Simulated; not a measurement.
## The 1T-MgF2 monolayer between two gates

How does the 1T-MgF2 monolayer take up charge from its gate?

Calculated with an electronic-structure code; plane-wave DFT, PBE-D3(BJ), built-in PAW.

## (1) Set-up

The cell holds 3 atoms: 2 F and 1 Mg. Its edges and angles: a = 3.100 Å, b = 3.100 Å, c = 34.589 Å, α = 90.0°, β = 90.0°, γ = 120.0°. Vacuum lies along c.

## (2) Relaxing the slab

The starting cell is a guess, so the in-plane lattice and the atoms are relaxed first, with the slab cut off from its images along the normal.

Contents of input.yaml:

```yaml
crystal:
  lattice:
    - [3.1, 0.0, 0.0]
    - [-1.55, 2.6846787517, 0.0]
    - [0.0, 0.0, 34.5888543835]
  atoms:
    - { symbol: F, position: [0.6666666667, 0.3333333333, 0.4741411733] }
    - { symbol: Mg, position: [0.0, 0.0, 0.5] }
    - { symbol: F, position: [0.3333333333, 0.6666666667, 0.5258588267] }
  periodic: [true, true, false]
kpoints:
  mp_grid: { grid: [12, 12, 1] }
hamiltonian:
  xc: pbe
  dispersion: d3bj
scf:
  occupations: { method: fermi_dirac, width: 0.05 }
  convergence: { dr2_threshold: 1.0e-09 }
relax:
  f_tol: 0.004
  max_steps: 90
  cell: {}
output:
  write_potential: true
  write_density: true
  volumetric_format: npy
```

Run with:

```console
dft run input.yaml --threads 4 --pin off --max-ram 6144MiB --backend cpu --events-out ev --progress --plain --runs-dir out
```

Numbers of over 12 decimals in the logs are rounded to 6 here.

Log:

```text
Warning: relax.cell: scf.convergence.dr2_threshold = 1e-9 eV is looser than the 2.15862920333e-10 eV advised for a relaxation that steers and ends on the stress (1e-10 eV for each atom of the cell: 3, times the square of relax.cell.stress_2d_tol = 0.05 N/m over 11.8 Å (the atoms' height at the walk's start and 5 Å past either face), 4.241e-2 GPa, over a crystal's default 0.05). What an SCF threshold leaves in a stress goes as its square root, and in the free energy as the threshold itself, and one threshold admits the most on a small cell: [figures from the program's tests cut] Set scf.convergence.dr2_threshold to 2.15862920333e-10 eV or tighter. [rest of the remark cut]
Engine: dft, x86_64-unknown-linux-gnu
Pseudopotentials: kind: paw
Pseudopotential: F, paw, valence charge 7, recommended cutoff 420 eV (normal), F.paw
Pseudopotential: Mg, paw, valence charge 10, recommended cutoff 420 eV (normal), Mg.paw
Functional definition: PBE
  parameter kappa = 0.804
  parameter beta = 0.066725
  exchange = pbe_x(kappa = kappa, mu = beta*pi^2/3)
  correlation = pbe_c(beta = beta)
Crystal: 3 atoms, lattice volume = 287.866 Å³
Basis set: ecut = 420 eV, 5587 PW (Γ), exchange–correlation on 48×48×480 points (8 copies of the dense FFT grid, shifted against one another)
Bands: 16, of which v1, the nominal top of the filled ones, is band 12 counted from 1 (11 counted from 0)
Symmetry: 12 space group operations
Space group: P-3m1 (ITA 164), of the structure as read, at distance tolerance 6.6e-5 Å
k-points: 19 of 144
Non-local potential: F, projectors of the file, l = 0: 2, l = 1: 2, l = 2: 1
Non-local potential: Mg, projectors of the file, l = 0: 3, l = 1: 2, l = 2: 1
PAW form: soft (Blöchl's): semilocal exchange-correlation on the pseudo side does not see the compensation charge
PAW one-centre angular grid: F, 110 points (default); XC on 64 Gauss nodes
PAW one-centre angular grid: Mg, 110 points (default); XC on 64 Gauss nodes
Initial density: superposition of atomic densities (neutral atoms: chi_scale 0, normalization atom), corrected by the library's trained network
Initial wavefunctions: pseudopotential atomic-orbital guess
Functional: x = pbe(κ = 0.804, μ = 0.219515), c = pbe(β = 0.066725)
SCF iter   1: F=—  HF=-3545.455621 eV  |F-HF|=—  |Δ(HF+E_count)|=         —  Δρ=5.52e-4  dr2=1.62e-3  ethr=1.77e-3  ⟨swp⟩=8.4  Hψ=2025  notcnv=0
preconditioner: auto → Resta (q_TF=auto, 1.803 Å⁻¹)  ε∞=1.3  [insulator: Δε(μ)=7.483 eV  Ē_g=17.444 eV  σ=0.050 eV  W_gap=1.00  n_scr=18 (ndim 8)  ℏωp=8.8 eV  f_vac=0.861  D(μ)=0.00/eV (n_scr^D=0)  ε∞_Penn≈1.3  vacuum switching on, ρ_ref=2.2e-2 e/Å³]
SCF iter   2: F=—  HF=-3545.455666 eV  |F-HF|=—  |Δ(HF+E_count)|=   4.53e-5  Δρ=2.21e-4  dr2=2.48e-4  ethr=6.75e-6  ⟨swp⟩=4.2  Hψ=954  notcnv=0
SCF iter   3: F=—  HF=-3545.455617 eV  |F-HF|=—  |Δ(HF+E_count)|=   4.91e-5  Δρ=6.71e-5  dr2=1.26e-5  ethr=1.03e-6  ⟨swp⟩=2.2  Hψ=499  notcnv=0
SCF iter   4: F=—  HF=-3545.455626 eV  |F-HF|=—  |Δ(HF+E_count)|=   9.06e-6  Δρ=5.83e-5  dr2=5.22e-6  ethr=5.26e-8  ⟨swp⟩=3.0  Hψ=603  notcnv=0
SCF iter   5: F=—  HF=-3545.455626 eV  |F-HF|=—  |Δ(HF+E_count)|=   5.98e-8  Δρ=5.73e-6  dr2=4.13e-8  ethr=2.18e-8  ⟨swp⟩=2.3  Hψ=493  notcnv=0
SCF iter   6: F=—  HF=-3545.455656 eV  |F-HF|=—  |Δ(HF+E_count)|=   2.93e-5  Δρ=1.29e-6  dr2=1.90e-9  ethr=1.72e-10  ⟨swp⟩=3.2  Hψ=644  notcnv=0
SCF iter   7: F=-3545.455656 eV  HF=-3545.455656 eV  |F-HF|=3.31e-10  |Δ(HF+E_count)|=   1.69e-8  Δρ=5.32e-7  dr2=3.31e-10  ethr=4.17e-12  ⟨swp⟩=10.6  Hψ=2053  notcnv=0
SCF 1 converged in 7 iterations: F = -3545.455656 eV  dr2 = 3.31e-10
  greatest PAW one-centre occupation: 1.000 electrons in one spin orbital (limit 2), on the Mg atom at site 1 (counted from 0), in its partial waves of l = 0
relax step   1: F+E_penalty+E_count = -3545.45565566 eV  Δ(F+E_penalty+E_count) = +0.000e0 eV  max|allowed force component| = 5.291e-1 eV/Å  Δτ_max = 0.0000 Å  P = +1.092 N/m  Ω = 287.866 Å³  fix = [c, alpha, beta]  reactions: c +0.000 N/m  (7 SCF iters, accepted)
Crystal: 3 atoms, lattice volume = 285.503 Å³
Basis set: ecut = 420 eV, 5551 PW (Γ), exchange–correlation on 48×48×480 points (8 copies of the dense FFT grid, shifted against one another)
Initial density: handed on by an earlier stage of this run
Initial wavefunctions: those handed on with the density
iter 1 solved again at ethr=3.53e-5 eV; its pass at ethr=3.10e-3 eV (dr2=8.47e-3 eV) is discarded
SCF iter   1: F=—  HF=-3545.482679 eV  |F-HF|=—  |Δ(HF+E_count)|=         —  Δρ=1.50e-3  dr2=8.61e-3  ethr=3.53e-5  ⟨swp⟩=2.5  Hψ=2096  notcnv=0
preconditioner: auto → Resta (q_TF=auto, 1.806 Å⁻¹)  ε∞=1.3  [insulator: Δε(μ)=7.511 eV  Ē_g=17.563 eV  σ=0.050 eV  W_gap=1.00  n_scr=18 (ndim 8)  ℏωp=8.8 eV  f_vac=0.860  D(μ)=0.00/eV (n_scr^D=0)  ε∞_Penn≈1.3  vacuum switching on, ρ_ref=2.2e-2 e/Å³]
SCF iter   2: F=—  HF=-3545.479046 eV  |F-HF|=—  |Δ(HF+E_count)|=   3.63e-3  Δρ=4.81e-4  dr2=6.67e-4  ethr=3.53e-5  ⟨swp⟩=2.3  Hψ=481  notcnv=0
SCF iter   3: F=—  HF=-3545.478806 eV  |F-HF|=—  |Δ(HF+E_count)|=   2.40e-4  Δρ=1.65e-4  dr2=2.70e-5  ethr=2.78e-6  ⟨swp⟩=2.8  Hψ=496  notcnv=0
SCF iter   4: F=—  HF=-3545.478793 eV  |F-HF|=—  |Δ(HF+E_count)|=   1.29e-5  Δρ=6.03e-5  dr2=3.97e-6  ethr=1.13e-7  ⟨swp⟩=2.6  Hψ=521  notcnv=0
SCF iter   5: F=—  HF=-3545.478796 eV  |F-HF|=—  |Δ(HF+E_count)|=   2.10e-6  Δρ=1.94e-5  dr2=3.47e-7  ethr=1.65e-8  ⟨swp⟩=2.7  Hψ=528  notcnv=0
SCF iter   6: F=—  HF=-3545.478822 eV  |F-HF|=—  |Δ(HF+E_count)|=   2.68e-5  Δρ=3.45e-6  dr2=1.09e-8  ethr=1.45e-9  ⟨swp⟩=2.7  Hψ=549  notcnv=0
SCF iter   7: F=-3545.478822 eV  HF=-3545.478822 eV  |F-HF|=1.50e-10  |Δ(HF+E_count)|=   2.99e-8  Δρ=3.02e-7  dr2=1.51e-10  ethr=4.17e-12  ⟨swp⟩=10.5  Hψ=2114  notcnv=0
SCF 2 converged in 7 iterations: F = -3545.478822 eV  dr2 = 1.51e-10
relax step   2: F+E_penalty+E_count = -3545.47882235 eV  Δ(F+E_penalty+E_count) = -2.317e-2 eV  max|allowed force component| = 2.064e-1 eV/Å  Δτ_max = 0.0351 Å  P = +0.698 N/m  Ω = 285.503 Å³  energy of the carried Pulay correction = +1.181e-3 eV  fix = [c, alpha, beta]  reactions: c +0.000 N/m  (7 SCF iters, accepted)
Crystal: 3 atoms, lattice volume = 285.490 Å³
iter 1 solved again at ethr=1.11e-5 eV; its pass at ethr=3.10e-3 eV (dr2=2.67e-3 eV) is discarded
SCF iter   1: F=—  HF=-3545.484018 eV  |F-HF|=—  |Δ(HF+E_count)|=         —  Δρ=8.50e-4  dr2=2.63e-3  ethr=1.11e-5  ⟨swp⟩=2.7  Hψ=1837  notcnv=0
preconditioner: auto → Resta (q_TF=auto, 1.806 Å⁻¹)  ε∞=1.2  [insulator: Δε(μ)=7.511 eV  Ē_g=17.618 eV  σ=0.050 eV  W_gap=1.00  n_scr=18 (ndim 8)  ℏωp=8.8 eV  f_vac=0.860  D(μ)=0.00/eV (n_scr^D=0)  ε∞_Penn≈1.2  vacuum switching on, ρ_ref=2.3e-2 e/Å³]
SCF iter   2: F=—  HF=-3545.482890 eV  |F-HF|=—  |Δ(HF+E_count)|=   1.13e-3  Δρ=2.52e-4  dr2=1.89e-4  ethr=1.10e-5  ⟨swp⟩=2.2  Hψ=475  notcnv=0
SCF iter   3: F=—  HF=-3545.482819 eV  |F-HF|=—  |Δ(HF+E_count)|=   7.16e-5  Δρ=1.28e-4  dr2=2.10e-5  ethr=7.88e-7  ⟨swp⟩=2.9  Hψ=542  notcnv=0
SCF iter   4: F=—  HF=-3545.482811 eV  |F-HF|=—  |Δ(HF+E_count)|=   7.46e-6  Δρ=3.75e-5  dr2=8.28e-7  ethr=8.77e-8  ⟨swp⟩=2.3  Hψ=459  notcnv=0
SCF iter   5: F=—  HF=-3545.482837 eV  |F-HF|=—  |Δ(HF+E_count)|=   2.58e-5  Δρ=4.05e-6  dr2=2.33e-8  ethr=3.45e-9  ⟨swp⟩=2.8  Hψ=597  notcnv=0
SCF iter   6: F=-3545.482837 eV  HF=-3545.482837 eV  |F-HF|=5.62e-10  |Δ(HF+E_count)|=   2.89e-8  Δρ=4.45e-7  dr2=2.93e-10  ethr=4.17e-12  ⟨swp⟩=8.7  Hψ=2281  notcnv=0
SCF 3 converged in 6 iterations: F = -3545.482837 eV  dr2 = 2.93e-10
relax step   3: F+E_penalty+E_count = -3545.48283718 eV  Δ(F+E_penalty+E_count) = -4.015e-3 eV  max|allowed force component| = 1.939e-2 eV/Å  Δτ_max = 0.0179 Å  P = +0.277 N/m  Ω = 285.490 Å³  energy of the carried Pulay correction = +1.187e-3 eV  fix = [c, alpha, beta]  reactions: c +0.000 N/m  (6 SCF iters, accepted)
[...]
relax step   4: F+E_penalty+E_count = -3545.48260613 eV  Δ(F+E_penalty+E_count) = +2.310e-4 eV  max|allowed force component| = 1.527e-3 eV/Å  Δτ_max = 0.0002 Å  P = +0.052 N/m  Ω = 286.606 Å³  energy of the carried Pulay correction = +6.282e-4 eV  fix = [c, alpha, beta]  reactions: c +0.000 N/m  (6 SCF iters, accepted)
[...]
relax step   5: F+E_penalty+E_count = -3545.48246694 eV  Δ(F+E_penalty+E_count) = +1.392e-4 eV  max|allowed force component| = 7.685e-5 eV/Å  Δτ_max = 0.0008 Å  P = +0.006 N/m  Ω = 286.920 Å³  energy of the carried Pulay correction = +4.714e-4 eV  fix = [c, alpha, beta]  reactions: c +0.000 N/m  (5 SCF iters, accepted)
Initial wavefunctions: pseudopotential atomic-orbital guess (no wavefunctions were taken with the density)
iter 1 solved again at ethr=6.75e-8 eV; its pass at ethr=3.10e-3 eV (dr2=1.62e-5 eV) is discarded
SCF iter   1: F=—  HF=-3545.481982 eV  |F-HF|=—  |Δ(HF+E_count)|=         —  Δρ=1.33e-5  dr2=7.02e-8  ethr=6.75e-8  ⟨swp⟩=6.3  Hψ=3584  notcnv=0
preconditioner: auto → Resta (q_TF=auto, 1.804 Å⁻¹)  ε∞=1.2  [insulator: Δε(μ)=7.501 eV  Ē_g=17.662 eV  σ=0.050 eV  W_gap=1.00  n_scr=18 (ndim 8)  ℏωp=8.8 eV  f_vac=0.860  D(μ)=0.00/eV (n_scr^D=0)  ε∞_Penn≈1.2  vacuum switching on, ρ_ref=2.3e-2 e/Å³]
SCF iter   2: F=—  HF=-3545.482004 eV  |F-HF|=—  |Δ(HF+E_count)|=   2.19e-5  Δρ=5.78e-6  dr2=1.71e-8  ethr=2.93e-10  ⟨swp⟩=3.3  Hψ=675  notcnv=0
SCF iter   3: F=—  HF=-3545.482004 eV  |F-HF|=—  |Δ(HF+E_count)|=   1.74e-8  Δρ=2.30e-6  dr2=3.33e-9  ethr=7.11e-11  ⟨swp⟩=2.3  Hψ=454  notcnv=0
SCF iter   4: F=-3545.482004 eV  HF=-3545.482004 eV  |F-HF|=1.00e-11  |Δ(HF+E_count)|=   1.17e-9  Δρ=2.89e-7  dr2=8.53e-11  ethr=4.17e-12  ⟨swp⟩=15.9  Hψ=2504  notcnv=0
SCF 6 converged in 4 iterations: F = -3545.482004 eV  dr2 = 8.53e-11
relax step   6: F+E_penalty+E_count = -3545.48200383 eV  Δ(F+E_penalty+E_count) = +4.631e-4 eV  max|allowed force component| = 1.130e-4 eV/Å  Δτ_max = 0.0000 Å  P = -0.008 N/m  Ω = 286.920 Å³  fix = [c, alpha, beta]  reactions: c -0.000 N/m  stress off target by 8.05e-3 N/m on what of the cell is left free  SCF on the basis re-selected at this cell (its energy is not comparable with the rows above)  (4 SCF iters)
basis re-selected at this cell: Δ(F+E_penalty+E_count) = +4.631e-4 eV, ΔP = -0.014 N/m vs the last step (what re-selecting the basis moved, of the pressure what is left beyond the Pulay correction that the steps carried, after the strain that the cell walked since its last selection, with what the two solves' SCF thresholds leave and, on support functions, any second-order correction that the steps lacked; it is no m [...]
WARN: The input density's exchange-correlation potential varies sharply where the density is thin. Do not read a vacuum level from v_tot or v_xc, or from such a field of the output density. On a cell that repeats whose density bears no net charge and no dipole along the vacuum's axis use v_es (v_loc + v_h of the components); under efield.dipole_correction with no amplitude use v_es + v_field, which holds any external [...]
SCF converged after 4 iterations
Free energy (F): -3545.482004 eV
Harris-Foulkes:  -3545.482004 eV  (|F-HF|=1.00e-11)
Internal energy: -3545.482004 eV  (E = F + TS)
E sigma→0 (E₀):  -3545.482004 eV
Fermi energy:    -5.936145 eV
--- Per-component energies (eV) ---
  E_band       = -694.263314
  E_kinetic    = 492.617383
  E_local      = -50925.750972  (includes V_loc(G=0)·N_el)
  E_nonlocal   = 241.653492
  E_hartree    = 24950.717252
  E_xc         = -190.161413
  E_vxc        = -243.976301  (∫ρ·V_xc dr)
  E_paw        = -693.711151  (= ΣΔE_a)
  E_vpaw       = -160.245574  (= ΣTr[D̂ρ^β])
  E_aug_tail   = 0.004182  (compensation charges beyond the density's cutoff)
  E_ewald      = 22579.389981
  E_disp       = -0.240757  (pairwise vdW)
  E_smearing   = -0.000000  (= −TS)
  E_closure    = 0.000000  (closes the sum)
  Σ components = -3545.482004   (vs F -3545.482004, Δ=0.00e0)
--- Forces (eV/Å), atoms counted from 1 ---
  atom   1  F      0.00000000    -0.00000000     0.00011303
  atom   2  Mg    -0.00000000     0.00000000     0.00000000
  atom   3  F      0.00000000     0.00000000    -0.00011303
  max |Σ_I F_I| component: 4.07e-20 eV/Å
--- 2D stress c σ (N/m, compression-positive) ---
       -0.008054      -0.000000       0.000000
        0.000000      -0.008054       0.000000
        0.000000       0.000000      -0.000000
  P = ½ c Tr σ = -0.0081 N/m
--- Band table (eV; the first three rows and the last of 19) ---
  k-point 0: bands = [... 8 lower, -10.7978, -10.1610, -10.1610, -10.0184, -2.2794, -0.7562 (-0.7562°), 0.0514, 0.1735]
  k-point 1: bands = [... 8 lower, -10.8226, -10.2663, -10.1740, -9.9376, -2.0455, -0.6152 (-0.6152°), 0.1991, 0.3194]
  k-point 2: bands = [... 8 lower, -10.8888, -10.4849, -10.2102, -9.8257, -1.4073 (-1.4073°), -0.1977 (-0.1977°), 0.6406, 0.7559]
  k-point 18: bands = [... 8 lower, -11.9348, -10.8288, -10.0454, -10.0454, 3.8588, 4.3835, 4.3835, 4.6918]
  ° read free of the cell's end (the report's vacuum.weakly_bound_levels)
--- Relaxed structure (5 steps of the walk, 5 accepted, 1 SCFs on fresh bases) ---
  F+E_penalty+E_count = -3545.48200383 eV   max|allowed force component| = 1.130e-4 eV/Å   (the final SCF, on the basis selected at the relaxed cell)
  cell:  # Å, volume = 286.9201 Å³
    - [3.094903, 0, 0]
    - [-1.547452, 2.680265, 0]
    - [0, 0, 34.5888543835]
  atoms:
    - { symbol: F, position: [0.666667, 0.333333, 0.472638] }
    - { symbol: Mg, position: [0, 0, 0.500000] }
    - { symbol: F, position: [0.333333, 0.666667, 0.527362] }
```

It took 5.7 s on 4 threads of AMD EPYC 9R14 (Zen 4), shared host; peak memory 0.63 GiB; 17 s of CPU time.

The steps of the relaxation:

```
step  energy less that of the first step (eV)  largest force component (eV/Å)  volume (Å³)
   1                                   0.0000                          0.5291       287.87
   2                                  -0.0232                          0.2064       285.50
   3                                  -0.0272                          0.0194       285.49
   4                                  -0.0269                          0.0015       286.61
   5                                  -0.0268                          0.0001       286.92
  6*                                  -0.0263                          0.0001       286.92
```

Relaxation steps marked * repeat the geometry before them on a plane-wave basis chosen anew for their cell, so energy and pressure can jump there.

Forces are held to the 12 operations that the run works with; a distortion that breaks them can't arise in this run.

```csv
cell as run,before,after,change
a (Å),3.100,3.095,-0.2 %
b (Å),3.100,3.095,-0.2 %
```

The atoms that moved most (Å, along periodic axes as changes of fractional coordinates times the final cell, across vacuum about the mean position):

| atom | dx | dy | dz | length |
| --- | --- | --- | --- | --- |
| F3 | 0.000 | 0.000 | 0.052 | 0.052 |
| F1 | 0.000 | 0.000 | -0.052 | 0.052 |

Final coordinates:

```xyz
3
Lattice="3.0949 0.0000 0.0000 -1.5475 2.6803 0.0000 0.0000 0.0000 34.5889" Properties=species:S:1:pos:R:3
F     1.5475    0.8934   16.3480
Mg    0.0000    0.0000   17.2944
F     0.0000    1.7868   18.2408
```

This step gave:

* gap on the k-mesh: 7.501 eV

The lattice constant a goes from 3.100 to 3.095 Å.

[end of part 1 of 3]

[Logs are printed without paths, hosts, clocks, repeated set-up lines and the standing remarks that a program may print on its own settings, such as how far it seeks lower states.]

[Hosts, paths, dates, database ids (printed as entryN), source tags and the programs' standing remarks are cut or masked in the printed files.]

[Maps of the electrostatic potential energy from the program leave out the sawtooth potential of an applied field or a dipole correction, so their vacuum need not be flat; planar profiles and work functions include it.]
